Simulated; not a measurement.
# SiC/TaC: a contact from a semiconductor to a metal, part 3 of 6

Aim: where the metal's Fermi level sits in the semiconductor's gap in SiC/TaC, and what the stack passes. The semiconductor is SiC zinc blende(111), undoped, with its far face capped by hydrogen, and the metal is TaC rock salt(111), with SiC wurtzite(0001) between them (whole bilayers). After relaxation the nearest pair at the metal is Ta–C at 2.69 Å, along the normal. The common net has a side of 3.097 Å, which strains the semiconductor by +0.0 %, the layer between by +0.2 % and the metal by -2.2 %, against typed lattice constants near PBE's. The first steps treat the bulk crystals alone.

PBE DFT, plane waves, PAW files (the session's first sound run).

So far. Step 4 (Relaxing the interfaces): The largest force component on a free atom ends at 0.0057 eV/Å. At one or more of this run's solves the program warned of density in the dipole ramp over its bound, where dipole, forces and levels can be off.

### Step 5. T(E) from the semiconductor into the metal, atomic planes in the barrier 8, gap between the electrodes 12.2 Å

This step: PBE DFT, plane waves, PAW files; ballistic transmission by layer matching between semi-infinite leads.

System of this step: SiC/TaC. The cell holds 36 atoms: 17 C, 11 Si, 7 Ta and 1 H. Its edges and angles: a = 3.097 Å, b = 3.097 Å, c = 58.857 Å, α = 90.0°, β = 90.0°, γ = 120.0°. Regions: left electrode, 14 atoms (7 C and 7 Si); barrier, 8 atoms (4 C and 4 Si); right electrode, 13 atoms (7 Ta and 6 C). Vacuum lies along c.

The semiconductor is one lead and the metal the other. The lead's open channels mark its band edges against the Fermi level.

input.yaml

```yaml
crystal:
  lattice:
    - [3.097, 0.0, 0.0]
    - [-1.5485, 2.6820806755, 0.0]
    - [0.0, 0.0, 58.8568378834]
  atoms:
    - { symbol: C, position: [0.66666667, 0.33333333, 0.1376220723] }
    - { symbol: Si, position: [0.0, 0.0, 0.1483618497] }
    - { symbol: C, position: [0.0, 0.0, 0.180585176] }
    - { symbol: Si, position: [0.33333333, 0.66666667, 0.1913249534] }
    - { symbol: C, position: [0.33333333, 0.66666667, 0.2235482798] }
    - { symbol: Si, position: [0.66666667, 0.33333333, 0.2342880571] }
    - { symbol: C, position: [0.66666667, 0.33333333, 0.2665113835] }
    - { symbol: Si, position: [0.0, 0.0, 0.2772511609] }
    - { symbol: C, position: [0.0, 0.0, 0.3094744872] }
    - { symbol: Si, position: [0.33333333, 0.66666667, 0.3202142646] }
    - { symbol: C, position: [0.33333333, 0.66666667, 0.3524375909] }
    - { symbol: Si, position: [0.66666667, 0.33333333, 0.3631773683] }
    - { symbol: C, position: [0.66666667, 0.33333333, 0.3954486053] }
    - { symbol: Si, position: [0.0, 0.0, 0.4060582532] }
    - { symbol: C, position: [0.0, 0.0, 0.438393729] }
    - { symbol: Si, position: [0.33333333, 0.66666667, 0.4490341131] }
    - { symbol: C, position: [0.33333333, 0.66666667, 0.4814913432] }
    - { symbol: Si, position: [0.0, 0.0, 0.4921205541] }
    - { symbol: C, position: [0.0, 0.0, 0.5245785655] }
    - { symbol: Si, position: [0.33333333, 0.66666667, 0.5351834453] }
    - { symbol: C, position: [0.33333333, 0.66666667, 0.5674958742] }
    - { symbol: Si, position: [0.0, 0.0, 0.5783692401] }
    - { symbol: Ta, position: [0.33333333, 0.66666667, 0.613282361] }
    - { symbol: C, position: [0.66666667, 0.33333333, 0.6352197833] }
    - { symbol: Ta, position: [0.0, 0.0, 0.6580888958] }
    - { symbol: C, position: [0.33333333, 0.66666667, 0.6803867407] }
    - { symbol: Ta, position: [0.66666667, 0.33333333, 0.7026845856] }
    - { symbol: C, position: [0.0, 0.0, 0.7249824305] }
    - { symbol: Ta, position: [0.33333333, 0.66666667, 0.7472802754] }
    - { symbol: C, position: [0.66666667, 0.33333333, 0.7695781203] }
    - { symbol: Ta, position: [0.0, 0.0, 0.7918759652] }
    - { symbol: C, position: [0.33333333, 0.66666667, 0.8141738102] }
    - { symbol: Ta, position: [0.66666667, 0.33333333, 0.8364716551] }
    - { symbol: C, position: [0.0, 0.0, 0.8587695] }
    - { symbol: Ta, position: [0.33333333, 0.66666667, 0.8810673449] }
    - { symbol: H, position: [0.66666667, 0.33333333, 0.1189326551] }
kpoints:
  mp_grid: { grid: [12, 12, 1] }
scf:
  occupations: { method: fermi_dirac, width: 0.1 }
  max_iter: 150
hamiltonian:
  xc: pbe
efield:
  axis: 3
  dipole_correction: true
output:
  transmission:
    kmesh: [18, 18]
    e_range: [-2.5, 2.5]
    de: 0.05
    leads: [[5, 7], [28, 30]]
  dos: { projected: true, e_range: [-6, 5], de: 0.05 }
  write_potential: true
  write_density: true
  volumetric_format: npy
  elf: true
```

Launch:

```
> dft run input.yaml --threads 4 --pin off --max-ram 16384MiB --backend cpu --events-out ev --progress --plain --runs-dir out
```

Numbers of over 12 decimals in the logs are rounded to 6 here.

Output:

```text
[...]
Crystal: 36 atoms, lattice volume = 488.889 Å³
Basis set: ecut = 420 eV, 9509 PW (Γ)
Bands: 138, of which v1, the nominal top of the filled ones, is band 102 counted from 1 (101 counted from 0)
Symmetry: 6 space group operations
[...]
k-points: 19 of 144 (time reversal used)
[...]
SCF iter   1: F=—  HF=-80811.973863 eV  |F-HF|=—  |Δ(HF+E_count)|=         —  Δρ=5.84e-3  dr2=1.87e1  ethr=1.77e-3  p=-0.112 e·Å  D=-4.13e-2 V/Å  ΔV_dip=2.43 eV  dr2_dipole=7.71e0  V_vac-E_F(+/−)=5.03/2.61 eV  ⟨swp⟩=10.5  Hψ=15284  notcnv=0  defer=102
[...]
SCF iter  15: F=-80811.775708 eV  HF=-80811.775708 eV  |F-HF|=2.75e-8  |Δ(HF+E_count)|=   1.85e-9  Δρ=1.46e-6  dr2=4.26e-8  ethr=4.90e-11  p=-0.094 e·Å  D=-3.48e-2 V/Å  ΔV_dip=2.05 eV  dr2_dipole=7.37e-10  V_vac-E_F(+/−)=4.83/2.80 eV  ⟨swp⟩=20.7  Hψ=10812  notcnv=0
[...]
SCF 1 converged in 15 iterations: F = -80811.775708 eV  dr2 = 4.26e-8
[...]
transmission: 196 of 1924 steps passed
transmission: 388 of 1924 steps passed
[...]
transmission: 1924 of 1924 steps passed
WARN: The output density's exchange-correlation potential varies sharply where the density is thin. Do not read a vacuum level from v_tot or v_xc, or from such a field of the output density. On a cell that repeats whose density bears no net charge and no dipole along the vacuum's axis use v_es (v_loc + v_h of the components); under efield.dipole_correction with no amplitude use v_es + v_field, which holds any externa [...]
SCF converged after 15 iterations
Free energy (F): -80811.775708 eV
[...]
Internal energy: -80811.594325 eV  (E = F + TS)
E sigma→0 (E₀):  -80811.685017 eV
Entropy (-TS):   -0.181382 eV (-5.038 meV/atom)
Fermi energy:    10.576935 eV
Dipole field:    D = -0.034780 V/Å  (p = -0.093968 e·Å, saw-weighted, corrected)
Work function:   Φ+ = 4.8252 eV (in doubt: plateau slope 1.4e-1 eV/Å)   Φ− = 2.7978 eV
[...]
--- Band table (eV; the first three rows and the last of 19) ---
  k-point 0: bands = [... 98 lower, 9.5606, 9.7792, 9.9572, 10.1928, 10.1928, 10.4827, 10.6615, 10.6615, ... 32 higher]
  k-point 1: bands = [... 98 lower, 9.4836, 9.7446, 9.8330, 10.0722, 10.2123, 10.4916, 10.7872, 10.8657, ... 32 higher]
  k-point 2: bands = [... 98 lower, 8.9608, 9.3996, 9.8526, 10.2937, 10.3604, 10.6224, 10.8089, 11.0858, ... 32 higher]
  k-point 18: bands = [... 98 lower, 9.9243, 10.2135, 11.4750, 11.4807, 11.5533, 11.8640, 11.8865, 11.9013, ... 32 higher]
--- Transmission ---
  basis      : 73 plane waves across, 52 finite elements along
  points     : 37, standing for a mesh of 18 x 18
  energies   : 101 from -2.500000 to 2.500000 eV about the Fermi level, 0.050000 eV apart; the leads are filled to 0.000000 eV, and channels, transmission and decay are at 0.000000 eV
  crystal 0  : C1Si1, at the sites [5, 7], period 2.5287 Å, over 21.49 Å; its Hamiltonian steps by up to 113.9 meV: too much for a lead, lay more layers or, if its atoms are ordered, name the step of that order
    offset         : up to 0.0000 Å between an atom of the period and one for which it stands
    channels       : 2.777778e-2 a spin
    conductance    : none, the energies end too early or step too widely for 300 K: set another output.transmission.e_range or a lower de, or, where they end at an eighth of basis.ecutwfc, a higher one
    slowest decay  : 0.0788 /Å at (0.4444, 0.0556)
  crystal 1  : Ta1C1, at the sites [28, 30], period 2.6248 Å, over 14.44 Å; its Hamiltonian steps by up to 32.8 meV: too much for a lead, lay more layers or, if its atoms are ordered, name the step of that order
[...]
channels       : 1.203704e0 a spin
[...]
slowest decay  : 0.3051 /Å at (0.3333, 0.3333)
  junction   : crystal 0 to crystal 1, 19.48 to 43.86 Å
    transmission   : 1.236143e-3 a spin
[...]
```

It took 2.3 min on 4 threads of Arm Neoverse V2, shared host; peak memory 2.5 GiB.

In the SCF lines HF is the Harris–Foulkes energy and dr2 the Hartree energy of the density residual, in eV; the loop may stop once dr2 is under the threshold and the program's other checks hold. Hψ counts applications of the Hamiltonian.

Numbers from this step:

- free energy: -80811.7757 eV
- Fermi energy: 10.58 eV
- level to which the leads are filled: 0 eV from the Fermi level
- transmission at the Fermi level (a spin, zone mean): 0.001236
- channels of the lower lead: 0.02778
- channels of the upper lead: 1.204
- potential step in the lower lead: 113.9 meV
- potential step in the upper lead: 32.8 meV

One spin. Transmission, zone mean against energy, zero at the Fermi level:

| energy (eV) | transmission, zone mean |
| --- | --- |
| -2.400 | 0.0216 |
| -2.200 | 0.0118 |
| -2.000 | 0.00901 |
| -1.800 | 0.00145 |
| -1.600 | 5.9e-4 |
| -1.400 | 0 |
| -1.200 | 0 |
| -1.000 | 0 |
| -0.800 | 0 |
| -0.600 | 0 |
| -0.400 | 0 |
| -0.200 | 0 |
| 0.000 | 0.00124 |
| 0.200 | 0.00117 |
| 0.400 | 0.00430 |
| 0.600 | 0.00577 |
| 0.800 | 0.0188 |
| 1.000 | 0.0687 |
| 1.050 | 0.0717 |
| 1.200 | 0.0450 |
| 1.400 | 0.0457 |
| 1.600 | 0.111 |
| 1.800 | 0.213 |
| 1.950 | 0.239 |
| 2.000 | 0.227 |
| 2.200 | 0.191 |
| 2.300 | 0.275 |
| 2.400 | 0.231 |

One spin. Table of open channels, zone mean by energy, zero at the Fermi level:

| energy (eV) | lower lead | upper lead |
| --- | --- | --- |
| -2.50 | 0.972 | 0.481 |
| -2.35 | 0.75 | 0.426 |
| -2.25 | 0.676 | 0.352 |
| -2.10 | 0.509 | 0.278 |
| -1.95 | 0.435 | 0.389 |
| -1.80 | 0.287 | 0.361 |
| -1.70 | 0.157 | 0.451 |
| -1.55 | 0.0648 | 0.627 |
| -1.40 | 0 | 0.664 |
| -1.30 | 0 | 0.719 |
| -1.15 | 0 | 0.824 |
| -1.00 | 0 | 0.861 |
| -0.90 | 0 | 0.861 |
| -0.75 | 0 | 0.972 |
| -0.60 | 0 | 1.02 |
| -0.45 | 0 | 1.06 |
| -0.35 | 0 | 1.07 |
| -0.20 | 0 | 1.13 |
| -0.05 | 0.00926 | 1.20 |
| 0.00 | 0.0278 | 1.20 |
| 0.05 | 0.0278 | 1.24 |
| 0.20 | 0.0648 | 1.33 |
| 0.35 | 0.120 | 1.37 |
| 0.45 | 0.120 | 1.37 |
| 0.60 | 0.176 | 1.46 |
| 0.75 | 0.176 | 1.45 |
| 0.90 | 0.213 | 1.64 |
| 1.00 | 0.306 | 1.67 |
| 1.15 | 0.306 | 1.77 |
| 1.30 | 0.343 | 1.78 |
| 1.40 | 0.361 | 1.80 |
| 1.55 | 0.472 | 1.60 |
| 1.70 | 0.528 | 1.86 |
| 1.80 | 0.528 | 1.88 |
| 1.95 | 0.602 | 1.99 |
| 2.10 | 0.639 | 2.08 |
| 2.25 | 0.713 | 2.14 |
| 2.35 | 0.806 | 2.21 |
| 2.50 | 0.898 | 2.20 |

Transmission over k1 and k2. At 0.0000 eV from the Fermi level.

Ten even steps from '_' (0.0000) to '@' (0.0596):
```
__@@______________@@________________
____________________________________
____________________________________
____________________________________
____________________________________
____________________________________
____________________________________
____________________________________
::@@______________________________@@
____________________________________
____________________________________
____________________________________
____________________________________
____________________________________
____________________________________
____________________________________
__________________@@______________@@
::________________::________________
```
Columns: k1 (b1) from -0.5 to 0.444; rows upwards: k2 (b2) from -0.5 to 0.444.

Projected DOS an atom over height of the atomic layer and energy from the Fermi level. Layers: H C Si C Si C Si C Si C Si C Si C Si C Si C Si C Si C Si Ta C Ta C Ta C Ta C Ta C Ta C Ta; projections on atoms miss part of the total, and the computed bands can run out at the top of the range; a column is the mean of 3 neighbouring layers, the last of those left over.

Values in states/eV, 22 rows by 12 columns, each cell a mean:
```
0.22 0.21 0.21 0.17 0.22 0.24 0.33 0.52 0.31 0.33 0.27 0.38
0.27 0.28 0.38 0.30 0.34 0.27 0.34 0.59 0.47 0.89 0.52 0.49
0.27 0.30 0.32 0.26 0.33 0.28 0.30 0.48 0.61 1.11 0.77 1.10
0.20 0.25 0.36 0.32 0.32 0.28 0.37 0.44 0.64 0.95 0.62 0.91
0.16 0.13 0.14 0.17 0.26 0.26 0.32 0.48 0.64 0.90 0.61 0.95
0.11 0.14 0.17 0.12 0.15 0.19 0.26 0.49 0.57 0.86 0.50 1.15
0.04 0.09 0.10 0.11 0.16 0.20 0.31 0.53 0.50 0.57 0.40 0.78
0.02 0.07 0.08 0.07 0.08 0.12 0.18 0.49 0.36 0.50 0.35 0.55
0.01 0.04 0.06 0.06 0.09 0.07 0.05 0.46 0.33 0.46 0.32 0.43
0.00 0.01 0.02 0.03 0.04 0.02 0.02 0.30 0.34 0.38 0.29 0.45
0.00 0.00 0.00 0.00 0.01 0.00 0.02 0.24 0.24 0.36 0.26 0.69
0.00 0.00 0.00 0.00 0.00 0.00 0.01 0.14 0.14 0.28 0.18 0.64
0.02 0.02 0.00 0.00 0.00 0.00 0.00 0.09 0.12 0.19 0.17 0.44
0.15 0.18 0.12 0.16 0.04 0.02 0.01 0.28 0.20 0.20 0.26 0.47
0.21 0.38 0.26 0.35 0.16 0.16 0.07 0.32 0.21 0.17 0.18 0.13
0.32 0.65 0.44 0.58 0.33 0.36 0.17 0.23 0.18 0.14 0.14 0.13
0.33 0.62 0.40 0.62 0.44 0.60 0.37 0.66 0.29 0.25 0.26 0.27
0.34 0.62 0.47 0.60 0.47 0.65 0.44 0.48 0.37 0.40 0.45 0.66
0.33 0.65 0.52 0.61 0.48 0.67 0.51 0.59 0.74 0.74 0.67 0.90
0.30 0.56 0.43 0.57 0.45 0.58 0.47 0.65 1.40 1.46 1.52 1.01
0.33 0.42 0.34 0.45 0.42 0.50 0.42 0.54 1.03 1.04 1.04 0.65
0.37 0.33 0.33 0.38 0.35 0.44 0.36 0.40 0.53 0.37 0.39 0.43
```
Columns: height of the atomic layer (Å) from 7.94 to 50.5 (not evenly spaced); rows upwards: energy from the Fermi level (eV) from -6 to 5.

ELF in the ca plane at fractional y = 0.333, with atoms of C and Si and Ta and H within 0.2 Å of it. It is the smooth field of the valence electrons, not physical close to the nuclei.

Ten even steps from '0' (0.00 × 1e-1) to '9' (9.95 × 1e-1), each cell a mean:
```
00000000000000136776688731134542125775356788
00000000000001379998646630001110013321488646
00000000000001589999504630000000012123498404
00000000000000379998657730001110014432488657
00000000000000025665688731135542125775346788
00000000000000000012466533468874245776212466
00000000000000000000234324578974345665200234
00000000000000000112467532467863235776312467
```
Columns run along c (16.0 Å, from fractional 0.01 to 0.28 of the cell), rows up along a (3.1 Å). Atoms in or near the plane, at fractional coordinates: C at (0.14, 0.67), Si at (0.23, 0.67), C at (0.27, 0.67), H at (0.12, 0.67).

Valence density in the ca plane at fractional y = 0.333, with atoms of C and Si and Ta and H within 0.2 Å of it. It is the smooth field of the valence electrons, not physical close to the nuclei.

Values in e/Å³, 5 rows by 16 columns, each cell a mean:
```
0.0 0.0 0.0 0.0 0.0 0.0 0.1 0.6 1.0 0.2 0.2 0.2 0.2 0.4 0.4 0.9
0.0 0.0 0.0 0.0 0.0 0.0 0.3 1.6 1.5 0.2 0.1 0.1 0.1 0.2 0.5 1.5
0.0 0.0 0.0 0.0 0.0 0.0 0.1 0.6 1.0 0.2 0.2 0.2 0.2 0.4 0.4 0.9
0.0 0.0 0.0 0.0 0.0 0.0 0.0 0.1 0.4 0.2 0.5 0.5 0.2 0.5 0.2 0.3
0.0 0.0 0.0 0.0 0.0 0.0 0.0 0.1 0.4 0.2 0.5 0.5 0.2 0.5 0.2 0.3
```
Columns run along c (16.0 Å, from fractional 0.00 to 0.27 of the cell), rows up along a (3.1 Å). Atoms in or near the plane, at fractional coordinates: C at (0.14, 0.67), Si at (0.23, 0.67), C at (0.27, 0.67), H at (0.12, 0.67).

Electrostatic potential energy in the ca plane at fractional y = 0.333, with atoms of C and Si and Ta and H within 0.2 Å of it. With pseudopotentials it is smooth inside the atoms' cores, unlike the true potential.

Values in eV, 5 rows by 16 columns, each cell a mean:
```
 14  14  14  14  14  14  12   5  -5  11  12  10  10 -12  -7  -3
 14  14  14  14  14  14   4 -24 -30  12  13  12   9 -32 -24 -29
 14  14  14  14  14  14  12   4  -6  11  12  10  10 -13  -8  -4
 14  14  14  14  14  14  14  13   5   7   8   3  10   8  10  10
 14  14  14  14  14  14  14  13   4   7   8   3  11   8  10  10
```
Columns run along c (16.0 Å, from fractional 0.00 to 0.27 of the cell; values clipped at the 3rd and 97th percentile), rows up along a (3.1 Å). Atoms in or near the plane, at fractional coordinates: C at (0.14, 0.67), Si at (0.23, 0.67), C at (0.27, 0.67), H at (0.12, 0.67).

The semiconductor's channels close between -1.55 and -0.10 eV. In the worse lead the potential repeats within 114 meV, which the program flags as too much for a lead, so a field runs through the lead, as a polar stacking gives, or the lead is short. At one or more of this run's solves the program warned of density in the dipole ramp over its bound, where dipole, forces and levels can be off.

(Continued in part 4 of 6.)

[Logs are printed without paths, hosts, clocks, repeated set-up lines and the standing remarks that a program may print on its own settings, such as how far it seeks lower states.]

[Hosts, paths, dates, database ids (printed as entryN), source tags and the programs' standing remarks are cut or masked in the printed files.]
